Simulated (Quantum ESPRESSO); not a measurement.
# NiS: the choice of smearing, part 2 of 3

How much do the magnetic results of NiS hang on the smearing?

Quantum ESPRESSO 7.5; PBEsol with U = 6 eV on Ni d (ortho-atomic projectors); plane waves with GBRV 1.5 PBEsol potentials, no spin-orbit coupling (settings of the first rung).

So far, largest spin moment in the atom's sphere (μB): step 2 (rung 1, start ferro ++) 1.37; step 3 (rung 1, start antiferro +-) 1.32; step 4 (rung 2, start ferro ++) 1.50; step 5 (rung 2, start antiferro +-) 1.35.

The database entry behind the starting cell differs from later determinations by our own check (about 0.4 % short), so it need not match the best structure at ambient conditions.

**6. Rung 3, start ferro ++**

Contents of pw.in:

```
&CONTROL
  calculation = 'scf'
  prefix = 'pwscf'
  outdir = './tmp'
  pseudo_dir = './pseudo'
  disk_io = 'nowf'
/
&SYSTEM
  ibrav = 0
  nat = 4
  ntyp = 2
  ecutwfc = 40
  ecutrho = 280
  nbnd = 35
  occupations = 'smearing'
  smearing = 'fd'
  degauss = 0.00183747
  nspin = 2
  starting_magnetization(1) = 0.1111
  starting_magnetization(2) = 0
/
&ELECTRONS
  conv_thr = 8d-09
  electron_maxstep = 150
  mixing_beta = 0.3
/
ATOMIC_SPECIES
Ni     58.6934 ni_pbesol_v1.4.uspp.F.UPF
S      32.0600 s_pbesol_v1.4.uspp.F.UPF
CELL_PARAMETERS angstrom
   3.4250000000    0.0000000000    0.0000000000
  -1.7125000000    2.9661370080    0.0000000000
   0.0000000000    0.0000000000    5.3400000000
ATOMIC_POSITIONS crystal
Ni      0.0000000000    0.0000000000    0.0000000000
Ni      0.0000000000    0.0000000000    0.5000000000
S       0.3333333333    0.6666666667    0.2500000000
S       0.6666666667    0.3333333333    0.7500000000
K_POINTS automatic
8 8 4 0 0 0
HUBBARD {ortho-atomic}
U Ni-3d 6.0000
```

The run is started by

```console
> OMP_NUM_THREADS=1 mpirun -n 2 pw.x -nk 2 -in pw.in > pw.out
```

The program printed:

```text
     [... lines left out ...]
Program PWSCF v.7.5 starts
     [... lines left out ...]
     number of atoms/cell      =            4
     [... lines left out ...]
     number of electrons       =        48.00
     number of Kohn-Sham states=           35
     kinetic-energy cutoff     =      40.0000  Ry
     charge density cutoff     =     280.0000  Ry
     scf convergence threshold =      8.0E-09
     [... lines left out ...]
     24 Sym. Ops., with inversion, found (12 have fractional translation)
     [... lines left out ...]
     number of k points=    30  Fermi-Dirac smearing, width (Ry)=  0.0018
     [... lines left out ...]
     iteration # 47     ecut=    40.00 Ry     beta= 0.30
     [... lines left out ...]
     Magnetic moment per site  (integrated on atomic sphere of radius R)
     atom   1 (R=0.287)  charge= 16.5298  magn= -0.0000
     atom   2 (R=0.287)  charge= 16.5298  magn= -0.0000
     atom   3 (R=0.287)  charge=  3.9904  magn= -0.0001
     atom   4 (R=0.287)  charge=  3.9904  magn= -0.0001
     [... lines left out ...]
     Tr[ns(  1)] (up, down, total) =   4.39638  4.39643  8.79280
     [... lines left out ...]
     Tr[ns(  2)] (up, down, total) =   4.39638  4.39643  8.79280
     [... lines left out ...]
     the Fermi energy is    12.3988 ev
!    total energy              =    -733.84707335 Ry
     estimated scf accuracy    <          7.4E-09 Ry
     smearing contrib. (-TS)   =      -0.00032537 Ry
     [... lines left out ...]
     total magnetization       =    -0.00 Bohr mag/cell
     absolute magnetization    =     0.00 Bohr mag/cell
     convergence has been achieved in  47 iterations
```

The job ended after 4 min (2 MPI ranks of Intel Xeon Platinum 8259CL at 2.50GHz (Skylake/Cascade Lake), shared host; peak memory 0.3 GiB; 8 min of CPU time).

Read from the output:

```
magnetization  : 0 μB
final state    : non-magnetic
largest moment : 0 μB
```

**7. Rung 3, start antiferro +-**

Contents of pw.in:

```
&CONTROL
  calculation = 'scf'
  prefix = 'pwscf'
  outdir = './tmp'
  pseudo_dir = './pseudo'
  disk_io = 'nowf'
/
&SYSTEM
  ibrav = 0
  nat = 4
  ntyp = 3
  ecutwfc = 40
  ecutrho = 280
  nbnd = 33
  occupations = 'smearing'
  smearing = 'fd'
  degauss = 0.00183747
  nspin = 2
  starting_magnetization(1) = 0.1111
  starting_magnetization(2) = -0.1111
  starting_magnetization(3) = 0
/
&ELECTRONS
  conv_thr = 8d-09
  electron_maxstep = 150
  mixing_beta = 0.3
/
ATOMIC_SPECIES
Ni1    58.6934 ni_pbesol_v1.4.uspp.F.UPF
Ni2    58.6934 ni_pbesol_v1.4.uspp.F.UPF
S      32.0600 s_pbesol_v1.4.uspp.F.UPF
CELL_PARAMETERS angstrom
   3.4250000000    0.0000000000    0.0000000000
  -1.7125000000    2.9661370080    0.0000000000
   0.0000000000    0.0000000000    5.3400000000
ATOMIC_POSITIONS crystal
Ni1     0.0000000000    0.0000000000    0.0000000000
Ni2     0.0000000000    0.0000000000    0.5000000000
S       0.3333333333    0.6666666667    0.2500000000
S       0.6666666667    0.3333333333    0.7500000000
K_POINTS automatic
8 8 4 0 0 0
HUBBARD {ortho-atomic}
U Ni1-3d 6.0000
U Ni2-3d 6.0000
```

The program printed:

```text
     [... lines left out ...]
Program PWSCF v.7.5 starts
     [... lines left out ...]
     number of atoms/cell      =            4
     [... lines left out ...]
     number of electrons       =        48.00
     number of Kohn-Sham states=           33
     kinetic-energy cutoff     =      40.0000  Ry
     charge density cutoff     =     280.0000  Ry
     scf convergence threshold =      8.0E-09
     [... lines left out ...]
     12 Sym. Ops., with inversion, found
     [... lines left out ...]
     number of k points=    35  Fermi-Dirac smearing, width (Ry)=  0.0018
     [... lines left out ...]
     iteration # 23     ecut=    40.00 Ry     beta= 0.30
     [... lines left out ...]
     Magnetic moment per site  (integrated on atomic sphere of radius R)
     atom   1 (R=0.287)  charge= 16.3671  magn=  1.3488
     atom   2 (R=0.287)  charge= 16.3671  magn= -1.3488
     atom   3 (R=0.287)  charge=  4.1088  magn= -0.0000
     atom   4 (R=0.287)  charge=  4.1088  magn= -0.0000
     [... lines left out ...]
     Tr[ns(  1)] (up, down, total) =   4.91453  3.56104  8.47557
     [... lines left out ...]
     Tr[ns(  2)] (up, down, total) =   3.56106  4.91453  8.47558
     [... lines left out ...]
     the Fermi energy is    12.9012 ev
!    total energy              =    -733.94633611 Ry
     estimated scf accuracy    <          4.9E-09 Ry
     smearing contrib. (-TS)   =      -0.00000000 Ry
     [... lines left out ...]
     total magnetization       =    -0.00 Bohr mag/cell
     absolute magnetization    =     3.06 Bohr mag/cell
     convergence has been achieved in  23 iterations
```

Wall time 2 min (2 MPI ranks); peak memory 0.31 GiB; 4.1 min of CPU time.

Read from the output:

```
magnetization  : 0 μB
final state    : antiferromagnetic
largest moment : 1.349 μB
```

**8. Rung 4, start ferro ++**

Contents of pw.in:

```
&CONTROL
  calculation = 'scf'
  prefix = 'pwscf'
  outdir = './tmp'
  pseudo_dir = './pseudo'
  disk_io = 'nowf'
/
&SYSTEM
  ibrav = 0
  nat = 4
  ntyp = 2
  ecutwfc = 40
  ecutrho = 280
  nbnd = 35
  occupations = 'smearing'
  smearing = 'gaussian'
  degauss = 0.00999582
  nspin = 2
  starting_magnetization(1) = 0.1111
  starting_magnetization(2) = 0
/
&ELECTRONS
  conv_thr = 8d-09
  electron_maxstep = 150
  mixing_beta = 0.3
/
ATOMIC_SPECIES
Ni     58.6934 ni_pbesol_v1.4.uspp.F.UPF
S      32.0600 s_pbesol_v1.4.uspp.F.UPF
CELL_PARAMETERS angstrom
   3.4250000000    0.0000000000    0.0000000000
  -1.7125000000    2.9661370080    0.0000000000
   0.0000000000    0.0000000000    5.3400000000
ATOMIC_POSITIONS crystal
Ni      0.0000000000    0.0000000000    0.0000000000
Ni      0.0000000000    0.0000000000    0.5000000000
S       0.3333333333    0.6666666667    0.2500000000
S       0.6666666667    0.3333333333    0.7500000000
K_POINTS automatic
8 8 4 0 0 0
HUBBARD {ortho-atomic}
U Ni-3d 6.0000
```

The program printed:

```text
     [... lines left out ...]
Program PWSCF v.7.5 starts
     [... lines left out ...]
     number of atoms/cell      =            4
     [... lines left out ...]
     number of electrons       =        48.00
     number of Kohn-Sham states=           35
     kinetic-energy cutoff     =      40.0000  Ry
     charge density cutoff     =     280.0000  Ry
     scf convergence threshold =      8.0E-09
     [... lines left out ...]
     24 Sym. Ops., with inversion, found (12 have fractional translation)
     [... lines left out ...]
     number of k points=    30  Gaussian smearing, width (Ry)=  0.0100
     [... lines left out ...]
     iteration # 34     ecut=    40.00 Ry     beta= 0.30
     [... lines left out ...]
     Magnetic moment per site  (integrated on atomic sphere of radius R)
     atom   1 (R=0.287)  charge= 16.3294  magn=  1.5145
     atom   2 (R=0.287)  charge= 16.3294  magn=  1.5145
     atom   3 (R=0.287)  charge=  4.1315  magn=  0.2698
     atom   4 (R=0.287)  charge=  4.1315  magn=  0.2698
     [... lines left out ...]
     Tr[ns(  1)] (up, down, total) =   4.93737  3.46085  8.39822
     [... lines left out ...]
     Tr[ns(  2)] (up, down, total) =   4.93737  3.46085  8.39822
     [... lines left out ...]
     the Fermi energy is    12.7520 ev
!    total energy              =    -733.90550409 Ry
     estimated scf accuracy    <          6.6E-10 Ry
     smearing contrib. (-TS)   =      -0.00069299 Ry
     [... lines left out ...]
     total magnetization       =     3.81 Bohr mag/cell
     absolute magnetization    =     3.82 Bohr mag/cell
     convergence has been achieved in  34 iterations
```

The job ended after 2.5 min (2 MPI ranks; peak memory 0.3 GiB).

Numbers from this step:

| Quantity | Value |
| --- | --- |
| magnetization | 3.808 μB |
| final state | ferromagnetic |
| largest moment | 1.515 μB |

**9. Rung 4, start antiferro +-**

Contents of pw.in:

```
&CONTROL
  calculation = 'scf'
  prefix = 'pwscf'
  outdir = './tmp'
  pseudo_dir = './pseudo'
  disk_io = 'nowf'
/
&SYSTEM
  ibrav = 0
  nat = 4
  ntyp = 3
  ecutwfc = 40
  ecutrho = 280
  nbnd = 33
  occupations = 'smearing'
  smearing = 'gaussian'
  degauss = 0.00999582
  nspin = 2
  starting_magnetization(1) = 0.1111
  starting_magnetization(2) = -0.1111
  starting_magnetization(3) = 0
/
&ELECTRONS
  conv_thr = 8d-09
  electron_maxstep = 150
  mixing_beta = 0.3
/
ATOMIC_SPECIES
Ni1    58.6934 ni_pbesol_v1.4.uspp.F.UPF
Ni2    58.6934 ni_pbesol_v1.4.uspp.F.UPF
S      32.0600 s_pbesol_v1.4.uspp.F.UPF
CELL_PARAMETERS angstrom
   3.4250000000    0.0000000000    0.0000000000
  -1.7125000000    2.9661370080    0.0000000000
   0.0000000000    0.0000000000    5.3400000000
ATOMIC_POSITIONS crystal
Ni1     0.0000000000    0.0000000000    0.0000000000
Ni2     0.0000000000    0.0000000000    0.5000000000
S       0.3333333333    0.6666666667    0.2500000000
S       0.6666666667    0.3333333333    0.7500000000
K_POINTS automatic
8 8 4 0 0 0
HUBBARD {ortho-atomic}
U Ni1-3d 6.0000
U Ni2-3d 6.0000
```

The program printed:

```text
     [... lines left out ...]
Program PWSCF v.7.5 starts
     [... lines left out ...]
     number of atoms/cell      =            4
     [... lines left out ...]
     number of electrons       =        48.00
     number of Kohn-Sham states=           33
     kinetic-energy cutoff     =      40.0000  Ry
     charge density cutoff     =     280.0000  Ry
     scf convergence threshold =      8.0E-09
     [... lines left out ...]
     12 Sym. Ops., with inversion, found
     [... lines left out ...]
     number of k points=    35  Gaussian smearing, width (Ry)=  0.0100
     [... lines left out ...]
     iteration # 23     ecut=    40.00 Ry     beta= 0.30
     [... lines left out ...]
     Magnetic moment per site  (integrated on atomic sphere of radius R)
     atom   1 (R=0.287)  charge= 16.3671  magn=  1.3488
     atom   2 (R=0.287)  charge= 16.3671  magn= -1.3488
     atom   3 (R=0.287)  charge=  4.1088  magn= -0.0000
     atom   4 (R=0.287)  charge=  4.1088  magn= -0.0000
     [... lines left out ...]
     Tr[ns(  1)] (up, down, total) =   4.91453  3.56107  8.47560
     [... lines left out ...]
     Tr[ns(  2)] (up, down, total) =   3.56107  4.91452  8.47559
     [... lines left out ...]
     the Fermi energy is    12.9517 ev
!    total energy              =    -733.94633611 Ry
     estimated scf accuracy    <          2.4E-09 Ry
     smearing contrib. (-TS)   =      -0.00000000 Ry
     [... lines left out ...]
     total magnetization       =    -0.00 Bohr mag/cell
     absolute magnetization    =     3.06 Bohr mag/cell
     convergence has been achieved in  23 iterations
```

The job ended after 1.8 min (2 MPI ranks; peak memory 0.31 GiB).

Numbers from this step:

* magnetization: 0 μB
* final state: antiferromagnetic
* largest moment: 1.349 μB

**10. Rung 5, start ferro ++**

Contents of pw.in:

```
&CONTROL
  calculation = 'scf'
  prefix = 'pwscf'
  outdir = './tmp'
  pseudo_dir = './pseudo'
  disk_io = 'nowf'
/
&SYSTEM
  ibrav = 0
  nat = 4
  ntyp = 2
  ecutwfc = 40
  ecutrho = 280
  nbnd = 35
  occupations = 'smearing'
  smearing = 'mp'
  degauss = 0.01469973
  nspin = 2
  starting_magnetization(1) = 0.1111
  starting_magnetization(2) = 0
/
&ELECTRONS
  conv_thr = 8d-09
  electron_maxstep = 150
  mixing_beta = 0.3
/
ATOMIC_SPECIES
Ni     58.6934 ni_pbesol_v1.4.uspp.F.UPF
S      32.0600 s_pbesol_v1.4.uspp.F.UPF
CELL_PARAMETERS angstrom
   3.4250000000    0.0000000000    0.0000000000
  -1.7125000000    2.9661370080    0.0000000000
   0.0000000000    0.0000000000    5.3400000000
ATOMIC_POSITIONS crystal
Ni      0.0000000000    0.0000000000    0.0000000000
Ni      0.0000000000    0.0000000000    0.5000000000
S       0.3333333333    0.6666666667    0.2500000000
S       0.6666666667    0.3333333333    0.7500000000
K_POINTS automatic
8 8 4 0 0 0
HUBBARD {ortho-atomic}
U Ni-3d 6.0000
```

The program printed:

```text
     [... lines left out ...]
Program PWSCF v.7.5 starts
     [... lines left out ...]
     number of atoms/cell      =            4
     [... lines left out ...]
     number of electrons       =        48.00
     number of Kohn-Sham states=           35
     kinetic-energy cutoff     =      40.0000  Ry
     charge density cutoff     =     280.0000  Ry
     scf convergence threshold =      8.0E-09
     [... lines left out ...]
     24 Sym. Ops., with inversion, found (12 have fractional translation)
     [... lines left out ...]
     number of k points=    30  Methfessel-Paxton smearing, width (Ry)=  0.0147
     [... lines left out ...]
     iteration # 72     ecut=    40.00 Ry     beta= 0.30
     [... lines left out ...]
     Magnetic moment per site  (integrated on atomic sphere of radius R)
     atom   1 (R=0.287)  charge= 16.3276  magn=  1.5205
     atom   2 (R=0.287)  charge= 16.3276  magn=  1.5205
     atom   3 (R=0.287)  charge=  4.1328  magn=  0.2734
     atom   4 (R=0.287)  charge=  4.1328  magn=  0.2734
     [... lines left out ...]
     Tr[ns(  1)] (up, down, total) =   4.93851  3.45625  8.39476
     [... lines left out ...]
     Tr[ns(  2)] (up, down, total) =   4.93851  3.45625  8.39476
     [... lines left out ...]
     the Fermi energy is    12.7566 ev
!    total energy              =    -733.90511116 Ry
     estimated scf accuracy    <          1.8E-09 Ry
     smearing contrib. (-TS)   =       0.00022806 Ry
     [... lines left out ...]
     total magnetization       =     3.83 Bohr mag/cell
     absolute magnetization    =     3.84 Bohr mag/cell
     convergence has been achieved in  72 iterations
```

The job ended after 5.6 min (2 MPI ranks; peak memory 0.3 GiB; 11 min of CPU time).

This step gave:

```
magnetization  : 3.831 μB
final state    : ferromagnetic
largest moment : 1.520 μB
```

**11. Rung 5, start antiferro +-**

Contents of pw.in:

```
&CONTROL
  calculation = 'scf'
  prefix = 'pwscf'
  outdir = './tmp'
  pseudo_dir = './pseudo'
  disk_io = 'nowf'
/
&SYSTEM
  ibrav = 0
  nat = 4
  ntyp = 3
  ecutwfc = 40
  ecutrho = 280
  nbnd = 33
  occupations = 'smearing'
  smearing = 'mp'
  degauss = 0.01469973
  nspin = 2
  starting_magnetization(1) = 0.1111
  starting_magnetization(2) = -0.1111
  starting_magnetization(3) = 0
/
&ELECTRONS
  conv_thr = 8d-09
  electron_maxstep = 150
  mixing_beta = 0.3
/
ATOMIC_SPECIES
Ni1    58.6934 ni_pbesol_v1.4.uspp.F.UPF
Ni2    58.6934 ni_pbesol_v1.4.uspp.F.UPF
S      32.0600 s_pbesol_v1.4.uspp.F.UPF
CELL_PARAMETERS angstrom
   3.4250000000    0.0000000000    0.0000000000
  -1.7125000000    2.9661370080    0.0000000000
   0.0000000000    0.0000000000    5.3400000000
ATOMIC_POSITIONS crystal
Ni1     0.0000000000    0.0000000000    0.0000000000
Ni2     0.0000000000    0.0000000000    0.5000000000
S       0.3333333333    0.6666666667    0.2500000000
S       0.6666666667    0.3333333333    0.7500000000
K_POINTS automatic
8 8 4 0 0 0
HUBBARD {ortho-atomic}
U Ni1-3d 6.0000
U Ni2-3d 6.0000
```

The program printed:

```text
     [... lines left out ...]
Program PWSCF v.7.5 starts
     [... lines left out ...]
     number of atoms/cell      =            4
     [... lines left out ...]
     number of electrons       =        48.00
     number of Kohn-Sham states=           33
     kinetic-energy cutoff     =      40.0000  Ry
     charge density cutoff     =     280.0000  Ry
     scf convergence threshold =      8.0E-09
     [... lines left out ...]
     12 Sym. Ops., with inversion, found
     [... lines left out ...]
     number of k points=    35  Methfessel-Paxton smearing, width (Ry)=  0.0147
     [... lines left out ...]
     iteration # 24     ecut=    40.00 Ry     beta= 0.30
     [... lines left out ...]
     Magnetic moment per site  (integrated on atomic sphere of radius R)
     atom   1 (R=0.287)  charge= 16.3671  magn=  1.3488
     atom   2 (R=0.287)  charge= 16.3671  magn= -1.3488
     atom   3 (R=0.287)  charge=  4.1088  magn= -0.0000
     atom   4 (R=0.287)  charge=  4.1088  magn= -0.0000
     [... lines left out ...]
     Tr[ns(  1)] (up, down, total) =   4.91453  3.56108  8.47561
     [... lines left out ...]
     Tr[ns(  2)] (up, down, total) =   3.56107  4.91453  8.47560
     [... lines left out ...]
     the Fermi energy is    12.9289 ev
!    total energy              =    -733.94633603 Ry
     estimated scf accuracy    <          4.6E-09 Ry
     smearing contrib. (-TS)   =       0.00000153 Ry
     [... lines left out ...]
     total magnetization       =     0.00 Bohr mag/cell
     absolute magnetization    =     3.06 Bohr mag/cell
     convergence has been achieved in  24 iterations
```

The job ended after 2.2 min (2 MPI ranks; peak memory 0.31 GiB).

This step gave:

```yaml
magnetization: 0 μB
final_state: antiferromagnetic
largest_moment: 1.349 μB
```

(Part 2 of 3 ends here.)

[Logs and program files are shortened in this print: banners, set-up blocks, solver, clock and traceback lines can be left out without a mark of their own.]

[Logs are printed without paths, hosts, clocks, repeated set-up lines and the standing remarks that a program may print on its own settings, such as how far it seeks lower states.]

[Hosts, paths, dates, database ids (printed as entryN), source tags and the programs' standing remarks are cut or masked in the printed files.]

[Where a cell is said to come from a database of computed structures, the database is the Materials Project.]
